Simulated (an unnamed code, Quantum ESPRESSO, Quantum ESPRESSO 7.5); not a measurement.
## Thickness dependence of honeycomb BeS

Wanted: polarisability and band edges of honeycomb BeS, layer by layer.

Calculated with Quantum ESPRESSO 7.5; plane-wave DFT, PBEsol, GBRV ultrasoft pseudopotentials (geometry by the unnamed code with PAW datasets; geometry under PBE and PBE-D3(BJ)).

### 1. Set-up

The cell holds 2 atoms: 1 S and 1 Be. Cell: a = 3.460 Å, b = 3.460 Å, c = 17.000 Å, α = 90.0°, β = 90.0°, γ = 120.0°. It derives from BeS. Vacuum lies along c.

This sheet is a model structure: its symmetry is held, and its stability is not tested here.

### 2. Geometry from the unnamed code, 1 layer

The geometry comes first, from a plane-wave PAW code, so that the later runs on this slab share one structure.

The input, input.yaml:

```yaml
crystal:
  lattice:
    - [3.46, 0.0, 0.0]
    - [-1.73, 2.9964478971, 0.0]
    - [0.0, 0.0, 17.0]
  atoms:
    - { symbol: S, position: [0.6666666667, 0.3333333333, 0.5] }
    - { symbol: Be, position: [0.3333333333, 0.6666666667, 0.5] }
kpoints:
  mp_grid: { grid: [12, 12, 1] }
hamiltonian:
  xc: pbe
scf:
  occupations: { method: fermi_dirac, width: 0.05 }
  convergence: { dr2_threshold: 1.0e-08 }
efield:
  axis: 3
  dipole_correction: true
  ramp_position: 0.97
  ramp_width: 0.04
relax:
  f_tol: 0.01
  cell: { fix: [c, alpha, beta] }
output:
  write_potential: true
  write_density: true
  volumetric_format: npy
```

Started as:

```sh
$ dft run input.yaml --threads 2 --pin off --max-ram 4096MiB --backend cpu --events-out ev --progress --plain --runs-dir out
```

Numbers of over 12 decimals in the logs are rounded to 6 here.

The log of the run:

```text
Warning: relax.cell: scf.convergence.dr2_threshold = 1e-8 eV is looser than the 2e-10 eV advised for a relaxation that steers and ends on the stress (1e-10 eV for each atom of the cell: 2). What an SCF threshold leaves in a stress goes as its square root, and in the free energy as the threshold itself, and one threshold admits the most on a small cell: [figures from the program's tests cut] Set scf.convergence.dr2_threshold to 2e-10 eV or tighter. The threshold is an SCF's pass mark: one that does not reach it within its budget of iterations ends unconverged, or closes short of it on a stop that the run arms, and scf.convergence.dr2_threshold's page says what that costs each kind of run
Engine: dft, aarch64-unknown-linux-gnu
Pseudopotentials: kind: paw
Pseudopotential: S, paw, valence charge 6, recommended cutoff 420 eV (normal), S.paw
Pseudopotential: Be, paw, valence charge 2, recommended cutoff 420 eV (normal), Be.paw
Functional definition: PBE
  parameter kappa = 0.804
  parameter beta = 0.066725
  exchange = pbe_x(kappa = kappa, mu = beta*pi^2/3)
  correlation = pbe_c(beta = beta)
Crystal: 2 atoms, lattice volume = 176.251 Å³
Basis set: ecut = 420 eV, 3423 PW (Γ), exchange–correlation on 48×48×240 points (8 copies of the dense FFT grid, shifted against one another)
Bands: 8, of which v1, the nominal top of the filled ones, is band 4 counted from 1 (3 counted from 0)
Symmetry: 6 space group operations
k-points: 19 of 144 (time reversal used)
Non-local potential: S, projectors of the file, l = 0: 2, l = 1: 2, l = 2: 2
Non-local potential: Be, projectors of the file, l = 0: 2, l = 1: 2, l = 2: 1
PAW form: soft (Blöchl's): semilocal exchange-correlation on the pseudo side does not see the compensation charge
PAW one-centre angular grid: S, 110 points (default); XC on 64 Gauss nodes
PAW one-centre angular grid: Be, 110 points (default); XC on 64 Gauss nodes
Initial density: superposition of atomic densities (neutral atoms: chi_scale 0, normalization atom), corrected by the library's trained network
Initial wavefunctions: pseudopotential atomic-orbital guess
Functional: x = pbe(κ = 0.804, μ = 0.219515), c = pbe(β = 0.066725)
SCF iter   1: F=—  HF=-996.560990 eV  |F-HF|=—  |Δ(HF+E_count)|=         —  Δρ=8.79e-4  dr2=6.51e-3  ethr=1.77e-3  p=-0.000 e·Å  D=-1.77e-4 V/Å  ΔV_dip=0.00 eV  dr2_dipole=3.81e-8  V_vac-E_F(+/−)=3.72/3.72 eV  ⟨swp⟩=8.4  Hψ=1555  notcnv=0
efield: sawtooth ramp at fractional position 0.9700 (set: `efield.ramp_position`, or a place that a band, a saddle search or an elastic batch's reference lends), width 0.0400; the density the first Hamiltonian is built on has a dipole p = -0.000 e·Å; the dipole correction subtracts the counter field D = -1.77e-4 V/Å, which shifts the + side's vacuum level by +0.00 eV against the − side's; the planar-averaged density in the ramp window peaks in size at 2.8e-5 e/Å³
preconditioner: auto → none  [insulator: Δε(μ)=4.430 eV  Ē_g=11.247 eV  σ=0.050 eV  W_gap=1.00  n_scr=8 (ndim 8)  ℏωp=7.9 eV  f_vac=0.729  D(μ)=0.00/eV (n_scr^D=0)  ε∞_Penn≈1.5]
SCF iter   2: F=—  HF=-996.557427 eV  |F-HF|=—  |Δ(HF+E_count)|=   3.56e-3  Δρ=4.31e-4  dr2=9.14e-4  ethr=8.14e-5  p=-0.000 e·Å  D=-3.71e-5 V/Å  ΔV_dip=0.00 eV  dr2_dipole=1.26e-9  V_vac-E_F(+/−)=4.00/3.99 eV  ⟨swp⟩=2.9  Hψ=433  notcnv=0
SCF iter   3: F=—  HF=-996.557035 eV  |F-HF|=—  |Δ(HF+E_count)|=   3.93e-4  Δρ=1.26e-4  dr2=4.14e-5  ethr=1.14e-5  p=-0.000 e·Å  D=-9.72e-5 V/Å  ΔV_dip=0.00 eV  dr2_dipole=4.76e-8  V_vac-E_F(+/−)=4.16/4.16 eV  ⟨swp⟩=2.0  Hψ=249  notcnv=0
SCF iter   4: F=—  HF=-996.557041 eV  |F-HF|=—  |Δ(HF+E_count)|=   6.56e-6  Δρ=6.49e-5  dr2=1.28e-5  ethr=5.17e-7  p=0.000 e·Å  D=1.68e-4 V/Å  ΔV_dip=-0.00 eV  dr2_dipole=1.78e-7  V_vac-E_F(+/−)=4.19/4.19 eV  ⟨swp⟩=2.0  Hψ=298  notcnv=0
SCF iter   5: F=—  HF=-996.557045 eV  |F-HF|=—  |Δ(HF+E_count)|=   3.26e-6  Δρ=1.37e-5  dr2=5.20e-7  ethr=1.59e-7  p=-0.000 e·Å  D=-9.28e-5 V/Å  ΔV_dip=0.00 eV  dr2_dipole=5.30e-8  V_vac-E_F(+/−)=4.19/4.19 eV  ⟨swp⟩=2.0  Hψ=243  notcnv=0
SCF iter   6: F=—  HF=-996.557054 eV  |F-HF|=—  |Δ(HF+E_count)|=   9.25e-6  Δρ=8.24e-6  dr2=4.65e-7  ethr=6.49e-9  p=0.000 e·Å  D=1.08e-4 V/Å  ΔV_dip=-0.00 eV  dr2_dipole=7.44e-8  V_vac-E_F(+/−)=4.19/4.20 eV  ⟨swp⟩=2.2  Hψ=249  notcnv=0
SCF iter   7: F=—  HF=-996.557054 eV  |F-HF|=—  |Δ(HF+E_count)|=   3.87e-7  Δρ=2.67e-6  dr2=3.55e-8  ethr=5.81e-9  p=0.000 e·Å  D=2.85e-5 V/Å  ΔV_dip=-0.00 eV  dr2_dipole=4.99e-9  V_vac-E_F(+/−)=4.19/4.19 eV  ⟨swp⟩=2.6  Hψ=195  notcnv=0
SCF iter   8: F=-996.557054 eV  HF=-996.557054 eV  |F-HF|=2.05e-10  |Δ(HF+E_count)|=   3.21e-8  Δρ=3.97e-7  dr2=7.59e-10  ethr=1.25e-10  p=0.000 e·Å  D=4.13e-6 V/Å  ΔV_dip=-0.00 eV  dr2_dipole=1.07e-10  V_vac-E_F(+/−)=4.19/4.19 eV  ⟨swp⟩=8.7  Hψ=772  notcnv=0
SCF 1 converged in 8 iterations: F = -996.557054 eV  dr2 = 7.59e-10
  greatest PAW one-centre occupation: 0.847 electrons in one spin orbital (limit 2), on the S atom at site 0 (counted from 0), in its partial waves of l = 0
relax step   1: F+E_penalty+E_count = -996.55705442 eV  Δ(F+E_penalty+E_count) = +0.000e0 eV  max|allowed force component| = 8.699e-6 eV/Å  Δτ_max = 0.0000 Å  P = -0.069 GPa  Ω = 176.251 Å³  fix = [c, alpha, beta]  reactions: c -0.000 GPa  (8 SCF iters, accepted)
Crystal: 2 atoms, lattice volume = 175.990 Å³
Initial density: handed on by an earlier stage of this run
Initial wavefunctions: those handed on with the density
iter 1 solved again at ethr=1.52e-7 eV; its pass at ethr=3.10e-3 eV (dr2=1.22e-5 eV) is discarded
SCF iter   1: F=—  HF=-996.557211 eV  |F-HF|=—  |Δ(HF+E_count)|=         —  Δρ=6.98e-5  dr2=1.32e-5  ethr=1.52e-7  p=0.000 e·Å  D=4.13e-6 V/Å  ΔV_dip=-0.00 eV  dr2_dipole=1.24e-10  V_vac-E_F(+/−)=4.20/4.20 eV  ⟨swp⟩=2.4  Hψ=1449  notcnv=0
efield: sawtooth ramp at fractional position 0.9700 (set: `efield.ramp_position`, or a place that a band, a saddle search or an elastic batch's reference lends), width 0.0400; the density the first Hamiltonian is built on has a dipole p = 0.000 e·Å; the dipole correction subtracts the counter field D = 4.13e-6 V/Å, which shifts the + side's vacuum level by -0.00 eV against the − side's; the planar-averaged density in the ramp window peaks in size at 6.4e-8 e/Å³
preconditioner: auto → none  [insulator: Δε(μ)=4.475 eV  Ē_g=11.369 eV  σ=0.050 eV  W_gap=1.00  n_scr=8 (ndim 8)  ℏωp=7.9 eV  f_vac=0.722  D(μ)=0.00/eV (n_scr^D=0)  ε∞_Penn≈1.5]
[...]
Crystal: 2 atoms, lattice volume = 175.676 Å³
Basis set: ecut = 420 eV, 3405 PW (Γ), exchange–correlation on 48×48×240 points (8 copies of the dense FFT grid, shifted against one another)
iter 1 solved again at ethr=2.21e-7 eV; its pass at ethr=3.10e-3 eV (dr2=1.77e-5 eV) is discarded
SCF iter   1: F=—  HF=-996.557275 eV  |F-HF|=—  |Δ(HF+E_count)|=         —  Δρ=8.43e-5  dr2=1.92e-5  ethr=2.21e-7  p=0.000 e·Å  D=4.27e-6 V/Å  ΔV_dip=-0.00 eV  dr2_dipole=1.71e-10  V_vac-E_F(+/−)=4.20/4.20 eV  ⟨swp⟩=2.5  Hψ=1441  notcnv=0
efield: sawtooth ramp at fractional position 0.9700 (set: `efield.ramp_position`, or a place that a band, a saddle search or an elastic batch's reference lends), width 0.0400; the density the first Hamiltonian is built on has a dipole p = 0.000 e·Å; the dipole correction subtracts the counter field D = 4.27e-6 V/Å, which shifts the + side's vacuum level by -0.00 eV against the − side's; the planar-averaged density in the ramp window peaks in size at 6.4e-8 e/Å³
preconditioner: auto → none  [insulator: Δε(μ)=4.475 eV  Ē_g=11.378 eV  σ=0.050 eV  W_gap=1.00  n_scr=8 (ndim 8)  ℏωp=7.9 eV  f_vac=0.722  D(μ)=0.00/eV (n_scr^D=0)  ε∞_Penn≈1.5]
SCF iter   2: F=—  HF=-996.557244 eV  |F-HF|=—  |Δ(HF+E_count)|=   3.12e-5  Δρ=2.72e-5  dr2=1.86e-6  ethr=2.21e-7  p=-0.000 e·Å  D=-5.12e-6 V/Å  ΔV_dip=0.00 eV  dr2_dipole=1.03e-10  V_vac-E_F(+/−)=4.20/4.20 eV  ⟨swp⟩=2.0  Hψ=228  notcnv=0
SCF iter   3: F=—  HF=-996.557247 eV  |F-HF|=—  |Δ(HF+E_count)|=   3.68e-6  Δρ=3.27e-6  dr2=1.64e-8  ethr=2.32e-8  p=0.000 e·Å  D=8.75e-6 V/Å  ΔV_dip=-0.00 eV  dr2_dipole=6.37e-10  V_vac-E_F(+/−)=4.19/4.19 eV  ⟨swp⟩=2.6  Hψ=223  notcnv=0
SCF iter   4: F=—  HF=-996.557247 eV  |F-HF|=—  |Δ(HF+E_count)|=   1.23e-8  Δρ=1.67e-6  dr2=2.16e-8  ethr=1.25e-10  p=-0.000 e·Å  D=-2.44e-5 V/Å  ΔV_dip=0.00 eV  dr2_dipole=3.40e-9  V_vac-E_F(+/−)=4.19/4.19 eV  ⟨swp⟩=9.1  Hψ=807  notcnv=0
SCF iter   5: F=-996.557247 eV  HF=-996.557247 eV  |F-HF|=1.22e-9  |Δ(HF+E_count)|=   5.34e-9  Δρ=4.94e-7  dr2=1.34e-9  ethr=1.25e-10  p=0.000 e·Å  D=3.97e-6 V/Å  ΔV_dip=-0.00 eV  dr2_dipole=1.68e-10  V_vac-E_F(+/−)=4.19/4.19 eV  ⟨swp⟩=6.7  Hψ=825  notcnv=0
SCF 3 converged in 5 iterations: F = -996.557247 eV  dr2 = 1.34e-9
relax step   3: F+E_penalty+E_count = -996.55724743 eV  Δ(F+E_penalty+E_count) = -5.889e-5 eV  max|allowed force component| = 1.468e-6 eV/Å  Δτ_max = 0.0000 Å  P = +0.000 GPa  Ω = 175.676 Å³  energy of the carried Pulay correction = +6.322e-6 eV  fix = [c, alpha, beta]  reactions: c +0.000 GPa  (5 SCF iters, accepted)
Initial wavefunctions: pseudopotential atomic-orbital guess (no wavefunctions were taken with the density)
iter 1 solved again at ethr=1.41e-5 eV; its pass at ethr=3.10e-3 eV (dr2=1.13e-3 eV) is discarded
SCF iter   1: F=—  HF=-996.557275 eV  |F-HF|=—  |Δ(HF+E_count)|=         —  Δρ=2.40e-6  dr2=6.85e-9  ethr=1.41e-5  p=0.000 e·Å  D=3.97e-6 V/Å  ΔV_dip=-0.00 eV  dr2_dipole=1.60e-10  V_vac-E_F(+/−)=4.19/4.19 eV  ⟨swp⟩=2.4  Hψ=1950  notcnv=0
efield: sawtooth ramp at fractional position 0.9700 (set: `efield.ramp_position`, or a place that a band, a saddle search or an elastic batch's reference lends), width 0.0400; the density the first Hamiltonian is built on has a dipole p = 0.000 e·Å; the dipole correction subtracts the counter field D = 3.97e-6 V/Å, which shifts the + side's vacuum level by -0.00 eV against the − side's; the planar-averaged density in the ramp window peaks in size at 6.4e-8 e/Å³
eigensolver tolerance schedule: the retry pair's looser diagonalisation over-reported the residual by 164853.18 of it (diagonalisation noise at an unbounded share of the residual, at the tolerance the schedule requests for it); recorded, not acted on — ethr = c·dr2/N_el stays at c = 1.0e-1
preconditioner: auto → none  [insulator: Δε(μ)=4.476 eV  Ē_g=11.374 eV  σ=0.050 eV  W_gap=1.00  n_scr=8 (ndim 8)  ℏωp=7.9 eV  f_vac=0.722  D(μ)=0.00/eV (n_scr^D=0)  ε∞_Penn≈1.5]
SCF iter   2: F=—  HF=-996.557242 eV  |F-HF|=—  |Δ(HF+E_count)|=   3.29e-5  Δρ=1.34e-6  dr2=3.11e-9  ethr=8.56e-11  p=-0.000 e·Å  D=-5.10e-6 V/Å  ΔV_dip=0.00 eV  dr2_dipole=9.43e-11  V_vac-E_F(+/−)=4.19/4.19 eV  ⟨swp⟩=13.4  Hψ=1365  notcnv=0
SCF iter   3: F=-996.557242 eV  HF=-996.557242 eV  |F-HF|=1.01e-10  |Δ(HF+E_count)|=  6.77e-10  Δρ=7.59e-7  dr2=6.18e-10  ethr=3.89e-11  p=-0.000 e·Å  D=-1.03e-6 V/Å  ΔV_dip=0.00 eV  dr2_dipole=2.42e-13  V_vac-E_F(+/−)=4.19/4.19 eV  ⟨swp⟩=5.9  Hψ=782  notcnv=0
SCF 4 converged in 3 iterations: F = -996.557242 eV  dr2 = 6.18e-10
relax step   4: F+E_penalty+E_count = -996.55724228 eV  Δ(F+E_penalty+E_count) = +5.141e-6 eV  max|allowed force component| = 8.950e-6 eV/Å  Δτ_max = 0.0000 Å  P = +0.000 GPa  Ω = 175.676 Å³  fix = [c, alpha, beta]  reactions: c -0.000 GPa  stress off target by 2.89e-4 GPa on what of the cell is left free  SCF on the basis re-selected at this cell (its energy is not comparable with the rows above)  (3 SCF iters)
basis re-selected at this cell: Δ(F+E_penalty+E_count) = +5.141e-6 eV, ΔP = -0.000 GPa vs the last step (what re-selecting the basis moved, of the pressure what is left beyond the Pulay correction that the steps carried, after the strain that the cell walked since its last selection, with what the two solves' SCF thresholds leave and, on support functions, any second-order correction that the steps lacked; it is no m [...]
SCF converged after 3 iterations
Free energy (F): -996.557242 eV
Harris-Foulkes:  -996.557242 eV  (|F-HF|=1.01e-10)
Internal energy: -996.557242 eV  (E = F + TS)
E sigma→0 (E₀):  -996.557242 eV
Fermi energy:    -2.365808 eV
Dipole field:    D = -0.000002 V/Å  (p = -0.000002 e·Å, saw-weighted, corrected)
Work function:   Φ+ = 4.1942 eV   Φ− = 4.1942 eV
Levels:          The Fermi level and band energies are counted from a zero that moves with the ramp; work functions are not
--- Per-component energies (eV) ---
  E_band       = -72.010784
  E_kinetic    = 126.800832
  E_local      = -1372.890811  (includes V_loc(G=0)·N_el)
  E_nonlocal   = 33.017636
  E_hartree    = 627.478003
  E_xc         = -116.329959
  E_vxc        = -107.410668  (∫ρ·V_xc dr)
  E_paw        = -660.017165  (= ΣΔE_a)
  E_vpaw       = -6.483827  (= ΣTr[D̂ρ^β])
  E_aug_tail   = 0.000001  (compensation charges beyond the density's cutoff)
  E_efield     = 0.000000  (sawtooth field / dipole correction)
  E_vefield    = 0.000002  (∫n·V_field dr)
  E_ewald      = 365.384220
  E_smearing   = -0.000000  (= −TS)
  E_closure    = 0.000000  (closes the sum)
  Σ components = -996.557242   (vs F -996.557242, Δ=0.00e0)
--- Forces (eV/Å), atoms counted from 1 ---
  atom   1  S      0.00000000    -0.00000000    -0.00000849
  atom   2  Be     0.00000000    -0.00000000     0.00000941
  max |Σ_I F_I| component: 9.26e-7 eV/Å
--- Stress (GPa, compression-positive) ---
        0.000289       0.000000       0.000000
        0.000000       0.000289      -0.000000
        0.000000      -0.000000      -0.000019
  P = ⅓ Tr σ = 0.0002 GPa (0.002 kbar)
--- Band table (eV; the first three rows and the last of 19) ---
  k-point 0: bands = ["-16.7550", "-6.6470", "-5.1508", "-5.1508", "0.3913", "1.6312", "1.9375", "1.9724"]
  k-point 1: bands = ["-16.6998", "-6.5647", "-5.5088", "-5.2786", "0.5528", "1.7248", "1.8041", "2.1744"]
  k-point 2: bands = ["-16.5415", "-6.3594", "-6.3244", "-5.5915", "0.8868", "1.7048", "1.9537", "2.5712"]
  k-point 18: bands = ["-15.5655", "-8.4242", "-8.2795", "-4.5947", "0.0139", "3.4885", "4.8247", "5.0997"]
--- Relaxed structure (3 steps of the walk, 3 accepted, 1 SCFs on fresh bases) ---
  F+E_penalty+E_count = -996.55724228 eV   max|allowed force component| = 8.950e-6 eV/Å   (the final SCF, on the basis selected at the relaxed cell)
  cell:  # Å, volume = 175.6763 Å³
    - [3.454354, -2.0895724271439263e-19, 0]
    - [-1.727177, 2.991558, 0]
    - [0, 0, 17.0]
  atoms:
    - { symbol: S, position: [0.666667, 0.333333, 0.500000] }
    - { symbol: Be, position: [0.333333, 0.666667, 0.500000] }
```

It took 5.6 s on 2 threads of Arm Neoverse V1, shared host; peak memory 0.39 GiB.

Step by step:

```
step  energy less that of the first step (eV)  largest force component (eV/Å)  pressure (GPa)  volume (Å³)
   1                                   0.0000                          0.0000           -0.07       176.25
   2                                  -0.0001                          0.0000           -0.04       175.99
   3                                  -0.0002                          0.0000            0.00       175.68
  4*                                  -0.0002                          0.0000            0.00       175.68
```

Relaxation steps marked * repeat the geometry before them on a plane-wave basis chosen anew for their cell, so energy and pressure can jump there.

Forces are held to the 6 operations that the run works with; a distortion that breaks them can't arise in this run.

```
cell as run  before  after  change
      a (Å)   3.460  3.454  -0.2 %
      b (Å)   3.460  3.454  -0.2 %
```

Final coordinates:

```
S Be
1.0
     3.45435    0.00000    0.00000
    -1.72718    2.99156    0.00000
     0.00000    0.00000   17.00000
S Be
1 1
Direct
  0.66667 0.33333 0.50000
  0.33333 0.66667 0.50000
```

Numbers from this step:

* free energy: -996.5572 eV
* Fermi energy: -2.366 eV
* gap by band count: 4.476 eV
* symmetry operations: 6
* dipole along the normal: -1.68e-6 e·Å
* vacuum level at the upper face over a Fermi level inside the gap: 4.194 eV
* vacuum level at the lower face over a Fermi level inside the gap: 4.194 eV

(Part 1 of 8 ends here.)

[Logs are printed without paths, hosts, clocks, repeated set-up lines and the standing remarks that a program may print on its own settings, such as how far it seeks lower states.]

[Hosts, paths, dates, database ids (printed as entryN), source tags and the programs' standing remarks are cut or masked in the printed files.]

[Maps of the electrostatic potential energy from the unnamed code leave out the sawtooth potential of an applied field or a dipole correction, so their vacuum need not be flat; planar profiles and work functions include it.]
